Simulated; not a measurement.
# A ladder of settings on (5,5) carbon nanotube bundle (120 atoms), part 2 of 2

One fixed geometry of (5,5) carbon nanotube bundle (120 atoms) is solved on a ladder of settings. A setting counts as converged where the r.m.s. difference of forces stays under 1 % of the r.m.s. force.

Kohn-Sham DFT, PBE+D3(BJ), PAW (set soft_2), plane waves.

So far. Step 3 (K-mesh 3×3×2): Forces differ from the reference by 101 meV/Å r.m.s., 37 % of their size, far over a tolerance of 1 %; the energy by -5.9 meV/atom and the pressure by -0.051 GPa. It took 2.6 min and 9 cycles; the reference's time can't be set against it, since the two runs asked for unlike analyses. This is the tighter run, so the reference isn't converged in this setting (nor is this run shown to be).

**5. Functional RPBE+D3(BJ)**

This functional strengthens the gradient correction of exchange, which tends to weaken binding against PBE. Besides, the parameters of the dispersion term change with the functional.

This step: Kohn-Sham DFT, RPBE+D3(BJ), PAW (set soft_2), plane waves.

Input file input.yaml:

```yaml
crystal:
  lattice:
    - [10.08135, 0.0, 0.0]
    - [-5.04067, 8.7307, 0.0]
    - [0.0, 0.0, 14.58077]
  atoms:
    [... the 120 atom lines of step 2 ...]
kpoints:
  mp_grid: { grid: [2, 2, 1] }
hamiltonian:
  xc: rpbe
  dispersion: d3bj
scf:
  occupations: { method: gaussian, width: 0.05 }
output:
  forces: true
  stress: true
  populations: true
  dos:
    method: { smearing: { sigma: 0.08 } }
    de: 0.1
    projected: { site_lists: { C: [C] } }
  eigenvalues: true
```

On the command line:

```
dft run input.yaml --threads 4 --pin off --max-ram 8192MiB --backend cpu --events-out ev --progress --plain --runs-dir out
```

Numbers of over 12 decimals in the logs are rounded to 6 here.

Output:

```text
[...]
Crystal: 120 atoms, lattice volume = 1283.359 Å³
Basis set: ecut = 420 eV, 25093 PW (Γ), exchange–correlation on 144×144×200 points (8 copies of the dense FFT grid, shifted against one another)
Bands: 360, of which v1, the nominal top of the filled ones, is band 240 counted from 1 (239 counted from 0)
Symmetry: 48 space group operations
[...]
k-points: 3 of 4
[...]
SCF iter   1: F=—  HF=-30294.340859 eV  |F-HF|=—  |Δ(HF+E_count)|=         —  Δρ=6.05e-3  dr2=2.94e-1  ethr=1.77e-3  ⟨swp⟩=7.3  Hψ=5040  notcnv=0  defer=229
[...]
SCF iter   6: F=—  HF=-30294.458565 eV  |F-HF|=—  |Δ(HF+E_count)|=   1.45e-3  Δρ=9.35e-6  dr2=9.30e-7  ethr=9.83e-9  ⟨swp⟩=2.0  Hψ=1377  notcnv=0  defer=333
SCF iter   7: F=-30294.458567 eV  HF=-30294.458567 eV  |F-HF|=5.65e-8  |Δ(HF+E_count)|=   1.60e-6  Δρ=1.84e-6  dr2=9.74e-8  ethr=2.08e-11  ⟨swp⟩=25.0  Hψ=9580  notcnv=0
WARN: dispersion: an atom stands within reach of a switch of its C6 between two reference coordination numbers of its element: through that C6 alone, e_disp changes by 0.025 eV or more while the distances to its neighbours run over a stretch of 0.05 Å that contains this geometry (sites counted from 0 in the run's list of atoms or, [...]
SCF 1 converged in 7 iterations: F = -30294.458567 eV  dr2 = 9.74e-8
[...]
SCF converged after 7 iterations
Free energy (F): -30294.458567 eV
[...]
Internal energy: -30294.450374 eV  (E = F + TS)
E sigma→0 (E₀):  -30294.454471 eV
Entropy (-TS):   -0.008193 eV (-0.068 meV/atom)
Fermi energy:    5.299594 eV
[...]
Σ components = -30294.458567   (vs F -30294.458567, Δ=0.00e0)
--- Forces (eV/Å), atoms counted from 1 ---
  atom   1  C      0.49770563    -0.25999439    -0.00000000
  atom   2  C      0.20911217     0.45939751    -0.00000000
  atom   3  C      0.56319188     0.07131712     0.00000000
  atom   4  C     -0.10197552     0.57852429    -0.00000000
[...]
atom 120  C      0.49770578     0.25999410    -0.00000000
  max |Σ_I F_I| component: 6.44e-15 eV/Å
--- Stress (GPa, compression-positive) ---
        9.960212       0.000000       0.000000
        0.000000      10.005585       0.000000
        0.000000       0.000000      23.633666
  P = ⅓ Tr σ = 14.5332 GPa (145.332 kbar)
--- Band table (eV) ---
[...]
--- Löwdin populations: 120 sites ---
  site symbol       q [e]
     0      C      3.9599
     1      C      3.9588
     2      C      3.9599
[...]
119      C      3.9599
  spilling = 0.010156 (of n_electrons = 480.000000)
```

Wall time 56 s (4 threads of Arm Neoverse V2, shared host); peak memory 6.3 GiB.

The program notes that the dispersion model switches parameters near this geometry.

Forces differ from the reference by 58 meV/Å r.m.s., 21 % of their size; the pressure by +3.4 GPa. The program warns that the dispersion model switches parameters near this geometry, so part of the change in forces and pressure may be an artefact.

**6. Own harder PAW set (820 eV)**

The potentials are swapped, which tests an error that a higher cutoff doesn't remove. Both sets freeze the same number of core electrons. Besides, the cutoff goes from 420 to 820 eV.

This step: Kohn-Sham DFT, PBE+D3(BJ), PAW (dft set), plane waves.

input.yaml, the sections that differ from step 5:

```yaml
hamiltonian:
  xc: pbe
  dispersion: d3bj
  pseudopotentials: { kind: paw, source: dft }
output:
  forces: true
  stress: true
  populations: intrinsic
  dos:
    method: { smearing: { sigma: 0.15 } }
    de: 0.1
    projected: { site_lists: { C: [C] } }
  eigenvalues: true
# crystal, kpoints, scf: as in step 5
```

Output:

```text
[...]
Crystal: 120 atoms, lattice volume = 1283.359 Å³
Basis set: ecut = 820 eV, 68355 PW (Γ), exchange–correlation on 192×192×288 points (8 copies of the dense FFT grid, shifted against one another)
Bands: 360, of which v1, the nominal top of the filled ones, is band 240 counted from 1 (239 counted from 0)
Symmetry: 48 space group operations
[...]
k-points: 3 of 4
[...]
SCF iter   1: F=—  HF=-30186.213944 eV  |F-HF|=—  |Δ(HF+E_count)|=         —  Δρ=1.24e-1  dr2=1.83e2  ethr=3.10e-3  ⟨swp⟩=7.0  Hψ=5730  notcnv=0  defer=227
[...]
SCF iter   8: F=—  HF=-30104.566949 eV  |F-HF|=—  |Δ(HF+E_count)|=   1.01e-6  Δρ=3.04e-6  dr2=1.79e-7  ethr=9.89e-10  ⟨swp⟩=2.0  Hψ=1424  notcnv=0  defer=333
SCF iter   9: F=-30104.566949 eV  HF=-30104.566949 eV  |F-HF|=4.98e-9  |Δ(HF+E_count)|=   2.90e-8  Δρ=5.88e-7  dr2=6.72e-9  ethr=2.08e-11  ⟨swp⟩=28.7  Hψ=11490  notcnv=0
SCF 1 converged in 9 iterations: F = -30104.566949 eV  dr2 = 6.72e-9
[...]
SCF converged after 9 iterations
Free energy (F): -30104.566949 eV
[...]
Internal energy: -30104.555491 eV  (E = F + TS)
E sigma→0 (E₀):  -30104.561220 eV
Entropy (-TS):   -0.011458 eV (-0.095 meV/atom)
Fermi energy:    5.191234 eV
[...]
Σ components = -30104.566949   (vs F -30104.566949, Δ=0.00e0)
--- Forces (eV/Å), atoms counted from 1 ---
  atom   1  C      0.39428107    -0.25363325     0.00000000
  atom   2  C      0.12204835     0.40332436    -0.00000000
  atom   3  C      0.49165235     0.00355797     0.00000000
  atom   4  C     -0.13438134     0.48440591    -0.00000000
[...]
atom 120  C      0.39428122     0.25363303     0.00000000
  max |Σ_I F_I| component: 2.28e-15 eV/Å
--- Stress (GPa, compression-positive) ---
        7.333622       0.000000       0.000000
        0.000000       7.433475      -0.000000
        0.000000       0.000000      18.462047
  P = ⅓ Tr σ = 11.0764 GPa (110.764 kbar)
--- Band table (eV) ---
[...]
--- intrinsic populations: 120 sites ---
  site symbol       q [e]
     0      C      4.0005
     1      C      3.9995
     2      C      4.0004
[...]
119      C      4.0005
  spilling = -0.000000 (of n_electrons = 480.000000)
```

Run time: 2.4 min. Hardware: 4 threads; peak memory 6.3 GiB; 9.1 min of CPU time.

Keys that differ from the reference: hamiltonian.pseudopotentials.kind = "paw" and hamiltonian.pseudopotentials.source = "dft".

Forces differ from the reference by 0.69 meV/Å r.m.s., 0.26 % of their size; the pressure by -0.035 GPa. It took 2.4 min and 9 cycles; the reference's time can't be set against it, since the two runs asked for unlike analyses.

**7. Other settings**

Changed here: scf.occupations.method = "methfessel_paxton" and scf.occupations.width = 0.01.

This step: Kohn-Sham DFT, PBE+D3(BJ), PAW (set soft_2), plane waves.

input.yaml, the sections that differ from step 6:

```yaml
hamiltonian:
  xc: pbe
  dispersion: d3bj
scf:
  occupations: { method: methfessel_paxton, width: 0.01 }
output:
  forces: true
  stress: true
  populations: true
  dos:
    method: { smearing: { sigma: 0.15 } }
    de: 0.1
    projected: { site_lists: { C: [C] } }
  eigenvalues: true
# crystal, kpoints: as in step 6
```

Output:

```text
[...]
Crystal: 120 atoms, lattice volume = 1283.359 Å³
Basis set: ecut = 420 eV, 25093 PW (Γ), exchange–correlation on 144×144×200 points (8 copies of the dense FFT grid, shifted against one another)
Bands: 360, of which v1, the nominal top of the filled ones, is band 240 counted from 1 (239 counted from 0)
Symmetry: 48 space group operations
[...]
k-points: 3 of 4
[...]
SCF iter   1: F=—  HF=-30104.225097 eV  |F-HF|=—  |Δ(HF+E_count)|=         —  Δρ=4.82e-3  dr2=2.23e-1  ethr=1.77e-3  ⟨swp⟩=7.0  Hψ=4857  notcnv=0  defer=238
[...]
SCF iter   8: F=—  HF=-30104.329750 eV  |F-HF|=—  |Δ(HF+E_count)|=   3.29e-7  S|Δr|=    0.00e0  Δρ=2.89e-6  dr2=1.24e-7  ethr=2.26e-10  ⟨swp⟩=2.0  Hψ=1467  notcnv=0  defer=333
SCF iter   9: F=-30104.329750 eV  HF=-30104.329750 eV  |F-HF|=3.37e-9  |Δ(HF+E_count)|=   2.74e-9  S|Δr|=    0.00e0  Δρ=6.21e-7  dr2=3.83e-9  ethr=2.08e-11  ⟨swp⟩=22.0  Hψ=8795  notcnv=0
SCF 1 converged in 9 iterations: F = -30104.329750 eV  dr2 = 3.83e-9
[...]
SCF converged after 9 iterations
Stability not checked: this state was not tested for a lower state beside it, because cold or Methfessel-Paxton smearing, or corrected tetrahedra, fill the levels in a way that the test cannot read (fill_not_monotonic; see scf.lower_state_search)
Free energy (F): -30104.329750 eV
[...]
Internal energy: -30104.329750 eV  (E = F + TS)
E sigma→0 (E₀):  -30104.329750 eV
Fermi energy:    5.163698 eV
Step filling:    the computed levels leave a gap of 0.0939 eV = 9.4 smearing widths at the electron count; against every level under it full and every level over it empty, smearing changes F+E_penalty+E_count by +7.06e-10 meV and its σ→0 estimate by -7.24e-9 meV
[...]
Σ components = -30104.329750   (vs F -30104.329750, Δ=0.00e0)
--- Forces (eV/Å), atoms counted from 1 ---
  atom   1  C      0.39455205    -0.27390031     0.00000000
  atom   2  C      0.11206094     0.41876320    -0.00000000
  atom   3  C      0.50434109    -0.01251986     0.00000000
  atom   4  C     -0.15158033     0.49075805    -0.00000000
[...]
atom 120  C      0.39455220     0.27390009     0.00000000
  max |Σ_I F_I| component: 1.55e-15 eV/Å
--- Stress (GPa, compression-positive) ---
        7.274215       0.000000      -0.000000
        0.000000       7.394779      -0.000000
       -0.000000       0.000000      18.668921
  P = ⅓ Tr σ = 11.1126 GPa (111.126 kbar)
--- Band table (eV) ---
[...]
--- Löwdin populations: 120 sites ---
  site symbol       q [e]
     0      C      3.9609
     1      C      3.9594
     2      C      3.9608
[...]
119      C      3.9609
  spilling = 0.009960 (of n_electrons = 480.000000)
```

The job ended after 56 s (4 threads; peak memory 6.3 GiB).

Forces differ from the reference by 11 meV/Å r.m.s., 4.1 % of their size, over a tolerance of 1 %.

**8. All settings compared**

Differences are against the plane-wave reference (Kohn-Sham DFT, PBE+D3(BJ), PAW (set soft_2), plane waves), whose r.m.s. force component is 0.271 eV/Å. Energies are set beside the reference only for runs with its functional, potentials and electron count. The program adds a Pulay correction for the finite basis to its stress, so pressure follows the cutoff otherwise than in a code without one. Times are for 4 threads of Arm Neoverse V2, shared host. The reference's time includes grids, which some other runs skip.

```tsv
run	Δ force, r.m.s. (meV/Å)	share of r.m.s. force (%)	Δ energy (meV/atom)	Δ pressure (GPa)	cycles	time	host memory (GiB)
reference	-	-	-	-	7	60 s	6.3
k-mesh 3×3×2	101	37.5	-5.88	-0.0515	9	2.6 min	6.2
cutoff 500 eV	0.172	0.0636	-2.67	0.0107	7	73 s	5.8
functional RPBE+D3(BJ) ‡	57.9	21.4	-	3.42	7	56 s	6.3
own harder PAW set (820 eV)	0.692	0.255	-	-0.0346	9	2.4 min	6.3
scf.occupations.method = "methfessel_paxton" and scf.occupations.width = 0.01	11.1	4.10	0.025	0.0016	9	56 s	6.3
```

‡ The program warns that the dispersion model switches parameters near this geometry, so part of these differences may be an artefact.

**9. What the reference run shows**

With the settings judged, the reference run is read for its physics.

Length of the force by element:

```tsv
element	coordination	atoms	mean length of the force (eV/Å)	spread	least	most
C	all	120	0.468	0.029	0.422	0.504
```

The mean of these charges, 0.040 e, is only the charge that the projection spills.

Löwdin charges by element (they lack the spilled electrons, 0.040 e an atom on average):

```tsv
element	coordination	atoms	mean charge (e)	spread	least	most
C	all	120	0.0398	7.0e-4	0.0391	0.0408
```

Density of states as counts of states in windows of 1 eV (from the Fermi level), total and the larger projections:

```tsv
from (eV)	to (eV)	total	C p	C s
-14	-13	13.9	9.7	4.0
-13	-12	17.9	11.0	6.7
-12	-11	28.0	19.6	8.0
-11	-10	15.1	11.4	3.5
-10	-9	22.5	18.8	3.5
-9	-8	30.1	26.1	3.6
-8	-7	49.6	45.3	3.6
-7	-6	42.2	41.0	0.9
-6	-5	37.7	35.6	1.8
-5	-4	40.5	39.6	0.7
-4	-3	26.0	25.8	0.2
-3	-2	24.5	24.2	0.2
-2	-1	13.0	12.9	0.0
-1	0	4.2	4.2	0.0
0	1	3.9	3.8	0.0
1	2	22.2	21.1	0.4
2	3	27.9	26.0	0.4
3	4	16.0	11.1	0.9
4	5	22.1	14.4	1.2
```

Between -21 and -14 eV lie 115 more states.

The levels nearest the highest filled one (over half full), pooled over k-points and spins:

```tsv
level less the highest filled one (eV)	occupation
-0.249	2
-0.249	2
-0.137	2
-0.137	2
0	1.82
0	1.82
0.0946	0.181
0.0946	0.181
0.320	0
0.320	0
0.507	0
0.507	0
```

Valence density in the cb plane at fractional x = 0.368, with atoms of C within 0.2 Å of it. It is the smooth field of the valence electrons, not physical close to the nuclei.

Ten even steps from '0' (0.0 e/Å³) to '9' (2.0 e/Å³), each cell a mean:
```
01244210134420013431001343100144310024421
01122100122210012221001222100122210012211
00011000011100001110000111000011100001100
00000000000000000000000000000000000000000
00000000000000000000000000000000000000000
00000000000000000000000000000000000000000
00000000000000000000000000000000000000000
00000000000000000000000000000000000000000
00000000000000000000000000000000000000000
00000000000000000000000000000000000000000
00000000000000000000000000000000000000000
00000000000000000000000000000000000000000
00010000001000000100000010000001000000100
00122100012210012221001222100122100012210
12455321246532124653213565312356421235542
56888865688876678887667888766788875678886
99866899976689997679999767999976799986689
98422489732258963236996323699522379852247
96211379621138952114884111498311259731126
97422479732248963225895223698522369842237
99866899976689997678999767999866799986679
67999976799986689998668999866899976799997
23698522369852237984224797422489632258963
01366310147621014752002575201257410136731
```
Columns run along c (14.6 Å), rows up along b (10.1 Å). Atoms in or near the plane, at fractional coordinates: C at (0.09, 0.08), C at (0.01, 0.16), C at (0.01, 0.29), C at (0.26, 0.08), C at (0.17, 0.16), C at (0.17, 0.29), C at (0.42, 0.08), C at (0.34, 0.16), C at (0.34, 0.29), C at (0.59, 0.08), C at (0.51, 0.16), C at (0.51, 0.29), C at (0.76, 0.08), C at (0.67, 0.16) and more.

Electrostatic potential energy in the cb plane at fractional x = 0.368, with atoms of C within 0.2 Å of it. With pseudopotentials it is smooth inside the atoms' cores, unlike the true potential.

Ten even steps from '0' (-62 eV) to '9' (9 eV), each cell a mean:
```
99877899987899998789999878999987899987789
99988999988899998889999888999988899998889
99999999999999999999999999999999999999999
99999999999999999999999999999999999999999
99999999999999999999999999999999999999999
99999999999999999999999999999999999999999
99999999999999999999999999999999999999999
99999999999999999999999999999999999999999
99999999999999999999999999999999999999999
99999999999999999999999999999999999999999
99999999999999999999999999999999999999999
99999999999999999999999999999999999999999
99999999999999999999999999999999999999999
99988999998899999889999889999988999998899
98744799864589986358998536899853689974478
56511665641266564036667303756620465661156
02655610265651036564004656401565630165562
03788721388862148885115888511688841278873
56899865789986578998557999756899875689987
14788731488872158886226888512688851378884
02655620365661046565105656401565630165563
56400565630156563016556202655510365650046
88511688841268884127887213788721488861158
99877899986789997678998767999876899987789
```
Columns run along c (14.6 Å; values clipped at the 3rd and 97th percentile), rows up along b (10.1 Å). Atoms in or near the plane, at fractional coordinates: C at (0.09, 0.08), C at (0.01, 0.16), C at (0.01, 0.29), C at (0.26, 0.08), C at (0.17, 0.16), C at (0.17, 0.29), C at (0.42, 0.08), C at (0.34, 0.16), C at (0.34, 0.29), C at (0.59, 0.08), C at (0.51, 0.16), C at (0.51, 0.29), C at (0.76, 0.08), C at (0.67, 0.16) and more.

Löwdin charges run from +0.04 to +0.04 e, about a mean that is the spilled charge alone. Within 0.4 eV of the Fermi level the largest share is C p (100 % of the projected weight).

**10. Local order**

Bonds and neighbours are counted at the geometry of the runs.

Density 1.86 g/cm³, 10.69 Å³ an atom.

Pair distribution function in bins of 0.1 Å:

```tsv
r (Å)	total
1.35	0.00
1.45	12.60
1.55	0.00
1.65	0.00
1.75	0.00
1.85	0.00
1.95	0.00
2.05	0.00
2.15	0.00
2.25	0.00
2.35	0.00
2.45	8.68
2.55	0.00
2.65	0.00
2.75	1.13
2.85	2.13
2.95	0.00
3.05	0.00
3.15	0.00
3.25	0.00
3.35	0.00
3.45	0.28
3.55	1.60
3.65	1.52
3.75	1.71
3.85	0.23
3.95	1.29
4.05	0.61
4.15	0.20
4.25	2.28
4.35	0.18
4.45	1.38
4.55	0.00
4.65	2.34
4.75	0.30
4.85	1.15
4.95	1.66
5.05	2.20
5.15	0.26
5.25	0.37
5.35	0.36
5.45	0.35
5.55	1.65
5.65	1.82
```

Bonds by pair of elements; cutoffs follow the first minimum of g(r), held within bounds set by covalent radii, and pairs that aren't listed don't count as bonded:

```tsv
pair A-B	cutoff (Å)	bonds	mean length (Å)	spread (Å)	shortest (Å)	B about A	A about B
C-C	1.82	180	1.41	0	1.41	3	3
```

How many atoms have how many bonded neighbours:

```tsv
element	mean	3
C	3	120
```

Bond angles, per cent of each kind in bins of 5°:

```tsv
angle (°)	C-C-C
115–120	100.0
```

Bond angles (no mean is given where the spread exceeds 20°):

```tsv
angle	count	mean (°)	spread (°)
C-C-C	360	119	0.5
```

Rings of the network by King's shortest-path rule, up to 12 atoms, one path for each pair of neighbours; H, halogens, alkali and alkaline-earth atoms are left out, and the last column divides by all other atoms, bonded or not:

```tsv
ring size (atoms)	rings	per network atom
6	60	0.5
```

The first peak of g(r) lies near 1.43 Å. Counting bonds as in the table, all C atoms have 3 bonded neighbours. The C-C-C angle averages 119° with a spread of 0.5°. All rings counted have 6 atoms.

The surroundings of C4, which bears the longest force, nearest first, numbered as they follow in the input and with coordinates relative to it.

```tsv
atom	x	y	z	distance (Å)	bonds	Löwdin charge (e)	Fx	Fy	Fz (eV/Å)
C4	0.00	0.00	0.00	0.00	3	0.04	-0.13	0.49	0.00
C23	0.57	-0.41	1.22	1.41	3	0.04	0.49	0.00	0.00
C3	0.57	-0.41	-1.22	1.41	3	0.04	0.49	0.00	0.00
C5	-1.34	0.44	0.00	1.41	3	0.04	0.37	0.26	0.00
C6	-2.04	0.44	1.22	2.42	3	0.04	-0.37	0.26	0.00
C106	-2.04	0.44	-1.22	2.42	3	0.04	-0.37	0.26	0.00
C22	1.42	-1.54	1.22	2.42	3	0.04	0.12	0.40	0.00
C2	1.42	-1.54	-1.22	2.42	3	0.04	0.12	0.40	0.00
C104	0.00	0.00	-2.43	2.43	3	0.04	-0.13	0.49	0.00
C24	0.00	0.00	2.43	2.43	3	0.04	-0.13	0.49	0.00
C1	1.64	-2.21	0.00	2.75	3	0.04	0.40	-0.25	0.00
C105	-1.34	0.44	-2.43	2.81	3	0.04	0.37	0.26	0.00
C25	-1.34	0.44	2.43	2.81	3	0.04	0.37	0.26	0.00
```

The column of bonds counts only the pairs C-C within 1.82 Å; other neighbours, such as metal atoms beside each other in a compound, aren't counted, and periodic images can show an atom twice.

**11. What came out**

| Quantity | Value |
| --- | --- |
| free energy per atom | -250.8694 eV/atom |
| density | 1.865 g/cm³ |
| pressure | 11.11 GPa |
| r.m.s. force component | 0.271 eV/Å |
| wall time of the 6 DFT runs | 9.1 min |

In words: Tightening the reference moves its forces by 0.064 % with a cutoff of 500 eV and 37 % with the k-mesh 3×3×2, so it isn't converged in k-sampling. Of the other numerical variants, scf.occupations.method = "methfessel_paxton" and scf.occupations.width = 0.01 (4.1 %) lies over 1 %. Functional RPBE+D3(BJ) (21 %) is in doubt, since the dispersion model switches parameters near this geometry. The change to own harder PAW set (820 eV) moves the forces by 0.69 meV/Å r.m.s. (0.26 %). Left aside here: functional RPBE+D3(BJ) (58 meV/Å).

No gap is quoted: a carbon tube of such indices can be metallic, and the k-points needn't hold the crossing of its bands. Counting bonds as in the table, all C atoms have 3 bonded neighbours.

Caveats: The geometry was minimised with a classical potential and isn't relaxed at this level: its force components are 0.27 eV/Å r.m.s. The stress is far from hydrostatic: its diagonal is 7.4, 7.5, 18.5 GPa, compression counted positive. The pressure of 11 GPa shows the cell to be compressed for this functional.

[Logs are printed without paths, hosts, clocks, repeated set-up lines and the standing remarks that a program may print on its own settings, such as how far it seeks lower states.]

[Hosts, paths, dates, database ids (printed as entryN), source tags and the programs' standing remarks are cut or masked in the printed files.]
